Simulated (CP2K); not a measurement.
Consider ethylene sulfite at its PBE geometry (Å).

```xyz
10

O     2.5413   -0.0021   -0.3697
S     1.4036   -0.6743   -0.9858
O     0.4945   -1.3374    0.2533
C    -0.6683   -0.5303    0.5936
C    -0.4704    0.8017   -0.1185
O     0.2261    0.4438   -1.3492
H    -1.5653   -1.0588    0.2424
H    -0.6977   -0.4234    1.6851
H     0.1466    1.5012    0.4625
H    -1.4105    1.2797   -0.4137
```

Method: CP2K XAS_TDP, all-electron GAPW, PBEh(45%), aug-cc-pVDZ, TDA, GW2X-corrected core level, ZORA, spin–orbit coupling.

Q: Predict the bright core excitations at the S L₂,₃ edge.

Leading lines: S2 171.25 eV. The leading line of an atom is its first one with 35 % of the strongest within 2.5 eV of its lowest line over the strength cut. Core ionisation energies at this level: S2 175.73/175.80/176.91 eV; the 2p½ level lies 1.14 eV above the 2p3/2 pair.

The first six lines of each atom computed with a strength over 0.0003:

```
              atom  energy (eV)  states  strength, one atom  above the computed threshold
S2 (bonded to 3 O)       169.80       2              0.0009                              
                         170.12       1              0.0009                              
                         170.84       1              0.0004                              
                         170.87       1              0.0005                              
                         171.25       1              0.0021                              
                         171.55       1              0.0006
```

Lines are vertical, at one geometry, with no vibrational structure. GW2X ionisation energies and lines can be off by 1 to 2 eV either way, and a good line position may hide errors that cancel. Rydberg lines, and the discretised continuum above threshold, depend on the basis and the box.

Run time: 30 s on 2 threads of Arm Neoverse V1, shared host (CP2K, core-level spectrum, PBEh(45%), all-electron, C2H4O3S, 10 atoms, basis aug-cc-pVDZ).

[Banner, clock and machine lines of the logs are left out without a mark of their own.]

[Logs are printed without paths, hosts, clocks, repeated set-up lines and the standing remarks that a program may print on its own settings, such as how far it seeks lower states.]

[Hosts, paths, dates, database ids (printed as entryN), source tags and the programs' standing remarks are cut or masked in the printed files.]
